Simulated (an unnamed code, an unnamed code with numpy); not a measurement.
# MgZnTe2 (invented, CuAu-ordered zincblende type): photoexcited carriers and the lattice, part 2 of 2

Aim: how do the phonons, stress and gap of MgZnTe2 (invented, CuAu-ordered zincblende type) respond when electrons are lifted over the gap? The cell was relaxed beforehand at this level; its volume lies 1.8 % under that of the starting entry.

unnamed code; DFT PBEsol, scalar-relativistic, plane waves, PAW.

So far, gap on the ground-state mesh (eV): step 2 (tighter thresholds) 1.53. The relaxed cell has a = 4.400, c = 6.319 Å (conventional setting).

## 4. Phonons, excited electrons 0 e/cell

The force constants come from forces on displaced atoms.

input.yaml reads:

```yaml
crystal:
  lattice:
    - [4.3995674277, 0.0, 0.0]
    - [0.0, 4.3995674277, 0.0]
    - [0.0, 0.0, 6.3192559579]
  atoms:
    - { symbol: Mg, position: [0.0, 0.0, 0.0] }
    - { symbol: Zn, position: [0.5, 0.5, 0.5] }
    - { symbol: Te, position: [0.0, 0.5, 0.2667097972] }
    - { symbol: Te, position: [0.5, 0.0, 0.7332902028] }
kpoints:
  mp_grid: { grid: [8, 8, 6] }
hamiltonian:
  xc: pbesol
scf:
  occupations: { method: fermi_dirac, width: 0.05 }
  n_extra_bands: 10
output:
  eigenvalues: true
phonons:
  method: fd
  supercell: [1, 1, 1]
```

Launch:

```
> dft run input.yaml --threads 4 --pin off --max-ram 8192MiB --backend cpu --events-out ev --progress --plain --runs-dir out
```

Numbers of over 12 decimals in the logs are rounded to 6 here.

What it wrote:

```text
[...]
Crystal: 4 atoms, lattice volume = 122.317 Å³
Basis set: ecut = 420 eV, 2421 PW (Γ), exchange–correlation on 60×60×90 points (8 copies of the dense FFT grid, shifted against one another)
Bands: 37, of which v1, the nominal top of the filled ones, is band 27 counted from 1 (26 counted from 0)
Symmetry: 8 space group operations
k-points: 60 of 384 (time reversal used)
[...]
SCF iter   1: F=—  HF=-18998.364410 eV  |F-HF|=—  |Δ(HF+E_count)|=         —  Δρ=2.54e-3  dr2=9.21e-3  ethr=1.77e-3  ⟨swp⟩=8.7  Hψ=11407  notcnv=0  defer=57
[...]
SCF iter  11: F=-18998.359915 eV  HF=-18998.359915 eV  |F-HF|=7.28e-12  |Δ(HF+E_count)|=  1.09e-10  Δρ=1.23e-7  dr2=2.02e-11  ethr=1.00e-12  ⟨swp⟩=10.8  Hψ=10479  notcnv=0
SCF 1 converged in 11 iterations: F = -18998.359915 eV  dr2 = 2.02e-11
[...]
Symmetry: 1 space group operations
k-points: 196 of 384 (time reversal used)
[...]
SCF iter   1: F=—  HF=-18998.359910 eV  |F-HF|=—  |Δ(HF+E_count)|=         —  Δρ=9.41e-5  dr2=6.55e-6  ethr=4.16e-9  ⟨swp⟩=3.0  Hψ=28739  notcnv=0  defer=200
eigensolver tolerance schedule calibrated: the retry pair's looser diagonalisation under-reported the residual by θ = 0.66 (0.11/decade); ethr = c·dr2/N_el runs at the constant in force after the calibration composes with the one it found (an armed cap, an earlier calibration), c = 8.0e-2
[...]
SCF iter   2: F=—  HF=-18998.359900 eV  |F-HF|=—  |Δ(HF+E_count)|=   9.58e-6  Δρ=4.91e-5  dr2=1.71e-6  ethr=4.16e-9  ⟨swp⟩=2.0  Hψ=11672  notcnv=0  defer=200
[...]
SCF iter   8: F=-18998.359900 eV  HF=-18998.359900 eV  |F-HF|=3.64e-12  |Δ(HF+E_count)|=  1.09e-11  Δρ=2.18e-8  dr2=9.72e-13  ethr=1.00e-12  ⟨swp⟩=6.0  Hψ=27547  notcnv=0
SCF 2 converged in 8 iterations: F = -18998.359900 eV  dr2 = 9.72e-13
[...]
SCF iter   8: F=-18998.359900 eV  HF=-18998.359900 eV  |F-HF|=0.00e0  |Δ(HF+E_count)|=  1.46e-11  Δρ=2.77e-8  dr2=1.42e-12  ethr=1.00e-12  ⟨swp⟩=6.0  Hψ=30720  notcnv=0
SCF 3 converged in 8 iterations: F = -18998.359900 eV  dr2 = 1.42e-12
Symmetry: 2 space group operations
k-points: 130 of 384 (time reversal used)
[...]
SCF iter   8: F=-18998.359899 eV  HF=-18998.359899 eV  |F-HF|=0.00e0  |Δ(HF+E_count)|=  1.09e-11  Δρ=1.61e-8  dr2=3.11e-13  ethr=1.00e-12  ⟨swp⟩=6.0  Hψ=19516  notcnv=0
SCF 4 converged in 8 iterations: F = -18998.359899 eV  dr2 = 3.11e-13
[...]
SCF iter   7: F=-18998.359898 eV  HF=-18998.359898 eV  |F-HF|=7.28e-12  |Δ(HF+E_count)|=  5.09e-11  Δρ=5.51e-8  dr2=5.43e-12  ethr=1.00e-12  ⟨swp⟩=5.8  Hψ=23003  notcnv=0
SCF 5 converged in 7 iterations: F = -18998.359898 eV  dr2 = 5.43e-12
[...]
SCF iter   5: F=-18998.359896 eV  HF=-18998.359896 eV  |F-HF|=3.64e-12  |Δ(HF+E_count)|=  3.64e-12  Δρ=4.32e-8  dr2=2.18e-12  ethr=1.00e-12  ⟨swp⟩=6.0  Hψ=18903  notcnv=0
SCF 6 converged in 5 iterations: F = -18998.359896 eV  dr2 = 2.18e-12
SCF converged after 11 iterations
Free energy (F): -18998.359915 eV
[...]
Internal energy: -18998.359915 eV  (E = F + TS)
E sigma→0 (E₀):  -18998.359915 eV
Fermi energy:    6.444484 eV
[...]
--- Forces (eV/Å), atoms counted from 1 ---
  atom   1  Mg    -0.00000000     0.00000000     0.00000000
  atom   2  Zn    -0.00000000     0.00000000     0.00000000
  atom   3  Te     0.00000000     0.00000000     0.00041324
  atom   4  Te     0.00000000     0.00000000    -0.00041324
  max |Σ_I F_I| component: 4.71e-17 eV/Å
--- Band table (eV; the first three rows and the last of 60) ---
  k-point 0: bands = [... 23 lower, 3.9379, 5.5909, 5.6313, 5.6313, 7.1645, 8.0852, 8.6978, 10.5546, ... 6 higher]
  k-point 1: bands = [... 23 lower, 4.0069, 5.0148, 5.4908, 5.4908, 7.6818, 8.2314, 8.8966, 10.2556, ... 6 higher]
  k-point 2: bands = [... 23 lower, 4.1892, 4.1892, 5.1777, 5.1777, 8.2247, 8.6902, 9.4317, 9.7525, ... 6 higher]
  k-point 59: bands = [... 23 lower, 3.1664, 3.2722, 3.5450, 3.5450, 10.0950, 10.0950, 10.3428, 11.0073, ... 6 higher]
--- Phonons: 5 displaced members + reference (amplitude 0.0025 Å, Σ member SCF iterations 36) ---
  symmetry images taken by strict's conditions (phonons.symmetry_images: auto; settled by no image being taken that strict refuses)
  ASR residual: 1.689e-4 → 0.000e0 eV/Å²; symmetrization residual: 6.729e-5 eV/Å²
  largest component of a force at the reference: 4.1e-4 eV/Å
  ASR residual per site (eV/Å²): 1.69e-4 9.52e-5 3.85e-5 3.85e-5
  Γ frequencies (cm⁻¹): 0.00 0.00 0.00 50.60 50.60 130.73 166.22 166.22 172.14 241.73 241.73 273.30
  density of states and harmonic sums: on the 14×14×10 q-mesh, interpolated from the force constants of a 1×1×1 supercell (no non-analytic term)
  largest difference from the sums on the solved wave vectors: F 5.79e-1 eV, S 8.37e-4 and C_V 2.58e-4 eV/K
  zero-point energy: 0.105010 eV/cell   skipped modes (ω ≤ 0): 3   left out of the sums: 1.28e-4 of the cell's modes: C_V's classical limit lies that fraction below 3 k_B per atom; for a crystal, a wire or a layer, F and S can be off by more, and a phonons.interpolated_qmesh denser along its periods is the remedy for the sampling
```

It took 79 s on 4 threads of Arm Neoverse V1, shared host; peak memory 0.9 GiB; 5.2 min of CPU time.

This step gave:

* point group: -42m

## 5. Self-consistent run, excited carriers

input.yaml, the sections that differ from step 4:

```yaml
scf:
  occupations: { method: fermi_dirac, width: 0.05, conduction_electrons: 0.04 }
  n_extra_bands: 10
output:
  forces: true
  stress: true
  eigenvalues: true
  populations: true
# crystal, kpoints, hamiltonian: as in step 4
# phonons: removed
```

What it wrote:

```text
[...]
Crystal: 4 atoms, lattice volume = 122.317 Å³
Basis set: ecut = 420 eV, 2421 PW (Γ), exchange–correlation on 60×60×90 points (8 copies of the dense FFT grid, shifted against one another)
Bands: 38, of which v1, the nominal top of the filled ones, is band 27 counted from 1 (26 counted from 0)
Symmetry: 8 space group operations
[...]
k-points: 60 of 384 (time reversal used)
[...]
k-point 2: bands = [... 23 lower, 4.1824, 4.1824, 5.1685, 5.1685, 8.2249, 8.6902, 9.4229, 9.7466, ... 7 higher]
  k-point 59: bands = [... 23 lower, 3.1643, 3.2603, 3.5399, 3.5399, 10.0889, 10.0889, 10.3433, 10.9976, ... 7 higher]
--- Löwdin populations: 4 sites ---
  site symbol       q [e]
     0     Mg      8.6923
     1     Zn     10.8758
     2     Te     17.0250
     3     Te     17.0250
  spilling = 0.007073 (of n_electrons = 54.000000)
[key lines of the parts left out:]
SCF converged after 8 iterations
Free energy (F): -18998.284631 eV
Fermi energy:    6.642379 (holes 5.581355, electrons 7.703404) eV
P = ⅓ Tr σ = 0.1143 GPa (1.143 kbar)
```

Elapsed: 9.8 s, on 4 threads; peak memory 0.48 GiB; 38 s of CPU time.

## 6. Phonons, excited electrons 0.04 e/cell

Edit input.yaml of step 5 so:

```diff
@@ -18,5 +18,5 @@
 output:
-  forces: true
-  stress: true
   eigenvalues: true
-  populations: true
+phonons:
+  method: fd
+  supercell: [1, 1, 1]
```

What it wrote:

```text
[...]
Crystal: 4 atoms, lattice volume = 122.317 Å³
Basis set: ecut = 420 eV, 2421 PW (Γ), exchange–correlation on 60×60×90 points (8 copies of the dense FFT grid, shifted against one another)
Bands: 38, of which v1, the nominal top of the filled ones, is band 27 counted from 1 (26 counted from 0)
Symmetry: 8 space group operations
k-points: 60 of 384 (time reversal used)
[...]
k-point 2: bands = [... 23 lower, 4.1824, 4.1824, 5.1685, 5.1685, 8.2250, 8.6902, 9.4230, 9.7467, ... 7 higher]
  k-point 59: bands = [... 23 lower, 3.1644, 3.2603, 3.5399, 3.5399, 10.0890, 10.0890, 10.3433, 10.9976, ... 7 higher]
[...]
ASR residual: 3.133e-4 → 0.000e0 eV/Å²; symmetrization residual: 1.289e-4 eV/Å²
  largest component of a force at the reference: 2.8e-3 eV/Å
  ASR residual per site (eV/Å²): 3.13e-4 3.88e-5 1.98e-4 1.98e-4
[...]
[key lines of the parts left out:]
SCF converged after 10 iterations
Free energy (F): -18998.284631 eV
Fermi energy:    6.642427 (holes 5.581385, electrons 7.703468) eV
```

Elapsed: 84 s, on 4 threads; peak memory 0.94 GiB.

## 7. Self-consistent run, excited carriers

input.yaml, the sections that differ from step 6:

```yaml
scf:
  occupations: { method: fermi_dirac, width: 0.05, conduction_electrons: 0.16 }
  n_extra_bands: 10
output:
  forces: true
  stress: true
  eigenvalues: true
  populations: true
# crystal, kpoints, hamiltonian: as in step 6
# phonons: removed
```

What it wrote:

```text
[...]
Crystal: 4 atoms, lattice volume = 122.317 Å³
Basis set: ecut = 420 eV, 2421 PW (Γ), exchange–correlation on 60×60×90 points (8 copies of the dense FFT grid, shifted against one another)
Bands: 38, of which v1, the nominal top of the filled ones, is band 27 counted from 1 (26 counted from 0)
Symmetry: 8 space group operations
[...]
k-points: 60 of 384 (time reversal used)
[...]
k-point 2: bands = [... 23 lower, 4.1631, 4.1631, 5.1423, 5.1423, 8.2262, 8.6907, 9.3977, 9.7315, ... 7 higher]
  k-point 59: bands = [... 23 lower, 3.1598, 3.2270, 3.5226, 3.5226, 10.0719, 10.0719, 10.3451, 10.9688, ... 7 higher]
--- Löwdin populations: 4 sites ---
  site symbol       q [e]
     0     Mg      8.6967
     1     Zn     10.9154
     2     Te     16.9940
     3     Te     16.9940
  spilling = 0.007405 (of n_electrons = 54.000000)
[key lines of the parts left out:]
SCF converged after 8 iterations
Free energy (F): -18998.002379 eV
Fermi energy:    6.691842 (holes 5.423638, electrons 7.960045) eV
P = ⅓ Tr σ = 0.4449 GPa (4.449 kbar)
```

Elapsed: 10 s, on 4 threads; peak memory 0.49 GiB.

## 8. Phonons, excited electrons 0.16 e/cell

Edit input.yaml of step 7 so:

```diff
@@ -18,5 +18,5 @@
 output:
-  forces: true
-  stress: true
   eigenvalues: true
-  populations: true
+phonons:
+  method: fd
+  supercell: [1, 1, 1]
```

What it wrote:

```text
[...]
Crystal: 4 atoms, lattice volume = 122.317 Å³
Basis set: ecut = 420 eV, 2421 PW (Γ), exchange–correlation on 60×60×90 points (8 copies of the dense FFT grid, shifted against one another)
Bands: 38, of which v1, the nominal top of the filled ones, is band 27 counted from 1 (26 counted from 0)
Symmetry: 8 space group operations
k-points: 60 of 384 (time reversal used)
[...]
ASR residual per site (eV/Å²): 8.30e-5 4.08e-5 1.55e-4 1.55e-4
[...]
zero-point energy: 0.100395 eV/cell   skipped modes (ω ≤ 0): 19, of them read as no rigid motion or as one in doubt: 16 (2.959e-2 modes/cell left out, lowest -13.32 cm⁻¹)   left out of the sums: 2.59e-3 of the cell's modes: C_V's classical limit lies that fraction below 3 k_B per atom; for a crystal, a wire or a layer, F and S can be off by more, and a phonons.interpolated_qmesh denser along its periods is the remedy for the sampling
[key lines of the parts left out:]
SCF converged after 10 iterations
Free energy (F): -18998.002379 eV
Fermi energy:    6.691872 (holes 5.423676, electrons 7.960067) eV
```

It took 83 s on 4 threads; peak memory 0.93 GiB.

## 9. Self-consistent run, excited carriers

input.yaml, the sections that differ from step 8:

```yaml
scf:
  occupations: { method: fermi_dirac, width: 0.05, conduction_electrons: 0.4 }
  n_extra_bands: 10
output:
  forces: true
  stress: true
  eigenvalues: true
  populations: true
# crystal, kpoints, hamiltonian: as in step 8
# phonons: removed
```

What it wrote:

```text
[...]
Crystal: 4 atoms, lattice volume = 122.317 Å³
Basis set: ecut = 420 eV, 2421 PW (Γ), exchange–correlation on 60×60×90 points (8 copies of the dense FFT grid, shifted against one another)
Bands: 38, of which v1, the nominal top of the filled ones, is band 27 counted from 1 (26 counted from 0)
Symmetry: 8 space group operations
[...]
k-points: 60 of 384 (time reversal used)
[...]
k-point 2: bands = [... 23 lower, 4.1136, 4.1136, 5.0833, 5.0833, 8.2150, 8.6777, 9.3435, 9.7037, ... 7 higher]
  k-point 59: bands = [... 23 lower, 3.1401, 3.1578, 3.4776, 3.4776, 10.0318, 10.0318, 10.3339, 10.9125, ... 7 higher]
--- Löwdin populations: 4 sites ---
  site symbol       q [e]
     0     Mg      8.7004
     1     Zn     10.9686
     2     Te     16.9229
     3     Te     16.9229
  spilling = 0.008986 (of n_electrons = 54.000000)
[key lines of the parts left out:]
SCF converged after 9 iterations
Free energy (F): -18997.328611 eV
Fermi energy:    6.696362 (holes 5.186758, electrons 8.205965) eV
P = ⅓ Tr σ = 0.7876 GPa (7.876 kbar)
```

Elapsed: 9.8 s, on 4 threads; peak memory 0.52 GiB; 38 s of CPU time.

## 10. Phonons, excited electrons 0.4 e/cell

Edit input.yaml of step 9 so:

```diff
@@ -18,5 +18,5 @@
 output:
-  forces: true
-  stress: true
   eigenvalues: true
-  populations: true
+phonons:
+  method: fd
+  supercell: [1, 1, 1]
```

What it wrote:

```text
[...]
Crystal: 4 atoms, lattice volume = 122.317 Å³
Basis set: ecut = 420 eV, 2421 PW (Γ), exchange–correlation on 60×60×90 points (8 copies of the dense FFT grid, shifted against one another)
Bands: 38, of which v1, the nominal top of the filled ones, is band 27 counted from 1 (26 counted from 0)
Symmetry: 8 space group operations
k-points: 60 of 384 (time reversal used)
[...]
k-point 2: bands = [... 23 lower, 4.1136, 4.1136, 5.0833, 5.0833, 8.2150, 8.6776, 9.3435, 9.7037, ... 7 higher]
  k-point 59: bands = [... 23 lower, 3.1400, 3.1578, 3.4776, 3.4776, 10.0318, 10.0318, 10.3339, 10.9125, ... 7 higher]
[...]
ASR residual: 3.915e-4 → 0.000e0 eV/Å²; symmetrization residual: 1.617e-4 eV/Å²
  largest component of a force at the reference: 3.2e-2 eV/Å
  ASR residual per site (eV/Å²): 3.92e-4 1.72e-4 2.74e-4 2.74e-4
[...]
[key lines of the parts left out:]
SCF converged after 11 iterations
Free energy (F): -18997.328611 eV
Fermi energy:    6.696353 (holes 5.186755, electrons 8.205950) eV
```

It took 86 s on 4 threads; peak memory 0.9 GiB.

## 11. The series

This step: DFT PBEsol, scalar-relativistic, plane waves, PAW (unnamed code with numpy post-processing).

At the cell of the ground state; adiabatic phonons, no LO-TO term. Series, by row:

```csv
x electrons a cell held in the conduction bands (e/cell),carriers (cm^-3),pressure change (GPa),gap between the band sets (eV),Fermi level - valence top (eV),largest force component (eV/Å),highest Γ mode (cm⁻¹),lowest optical Γ mode (cm⁻¹),lowest mode off Γ (cm⁻¹)
0,0,-0.007,1.533,-,4.00e-4,273.3,50.6,-
0.04,3.27e20,0.114,1.543,-,0.0028,266.3,50.3,-
0.16,1.31e21,0.445,1.569,-,0.0182,255.7,47.8,-
0.4,3.27e21,0.787,1.617,-,0.0322,236.8,38.4,-
```

Table of frequency by x electrons a cell held in the conduction bands:

```csv
x electrons a cell held in the conduction bands (e/cell),highest Γ mode (cm⁻¹),lowest optical Γ mode (cm⁻¹)
0.000,273,50.6
0.040,266,50.3
0.160,256,47.8
0.400,237,38.4
```

## 12. Results

| Quantity | Value |
| --- | --- |
| x electrons a cell held in the conduction bands (e/cell), first and last | 0 and 0.4 |
| carriers (cm^-3), first and last | 0 and 3.27e21 |
| pressure change (GPa), first and last | -0.007 and 0.787 |
| gap between the band sets (eV), first and last | 1.533 and 1.617 |
| largest force component (eV/Å), first and last | 4.00e-4 and 0.0322 |
| highest Γ mode (cm⁻¹), first and last | 273.3 and 236.8 |
| lowest optical Γ mode (cm⁻¹), first and last | 50.6 and 38.4 |

In words: With 0.4 excited electrons a cell the highest zone-centre frequency falls by 13.4 %. The highest zone-centre frequency goes from 273 to 237 cm⁻¹ at the last point. At the last point the carriers raise the mean pressure on the clamped cell by 0.8 GPa. Frequencies are ranked by size, not followed by pattern, so where modes cross a single mode can soften far more than these figures show. In the members of the series only the zone centre was solved for the phonons. The ions stay at their ground-state places. The gap column is the Kohn–Sham value and leaves out the change in screened exchange among the carriers. Electrons and holes keep separate Fermi levels, as after a light pulse and before recombination. Spin–orbit coupling is left out, which can shift and split bands of the heavier elements. The structure was built on a prototype and is not known to exist; its stability against other structures was not tested.

[Launcher and loader lines and one remark on files are left out of these logs.]

[Logs are printed without paths, hosts, clocks, repeated set-up lines and the standing remarks that a program may print on its own settings, such as how far it seeks lower states.]

[Hosts, paths, dates, database ids (printed as entryN), source tags and the programs' standing remarks are cut or masked in the printed files.]
